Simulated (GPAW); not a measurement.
Two runs on AlN (honeycomb monolayer).

The cell holds 2 atoms: 1 Al and 1 N. Its edges and angles: a = 3.092 Å, b = 3.092 Å, c = 11.400 Å, α = 90.0°, β = 90.0°, γ = 120.0°. Vacuum lies along c.

```
Al N
1.0
     3.09182    0.00000    0.00000
    -1.54591    2.67759    0.00000
     0.00000    0.00000   11.40000
Al N
1 1
Direct
  0.33333 0.66667 0.50000
  0.66667 0.33333 0.50000
```

The structure was relaxed with LDA. The runs that relaxed it are not among those shown.

The first (GPAW, one-shot HSE06 on LDA, PAW, 12×12×1 mesh, static) moved the gap on the mesh from 3.00 eV to 4.25 eV.

Question: What gap does the second give (GPAW, one-shot PBE0 on LDA, PAW, 12×12×1 mesh, static)?

4.98 eV, that is +0.73 eV from the first. A hybrid holds a fixed share of exchange, and no screening is computed.

Measured cost of this study's runs, whether or not they are used above (GPAW, AlN, 2 atoms, k-mesh 12×12×1, cutoff 600 eV), all on 16 MPI ranks of Arm Neoverse V2, shared host:

| run | level | wall time |
| --- | --- | --- |
| SCF | LDA | 3.4 s |
| hybrid levels | HSE06 on LDA | 2.6 s |
| hybrid levels | PBE0 on LDA | 3.7 s |

Each time is that of one step. Some steps read the files of earlier runs, which need not all be listed here.

[Paths, hosts, dates, memory and timing lines, banners, echoed tables and standing remarks are left out of the program output.]

[Logs are printed without paths, hosts, clocks, repeated set-up lines and the standing remarks that a program may print on its own settings, such as how far it seeks lower states.]

[Runs of the session that timed out or met a known fault of the program may be left out.]

[Hosts, paths, dates, database ids (printed as entryN), source tags and the programs' standing remarks are cut or masked in the printed files.]
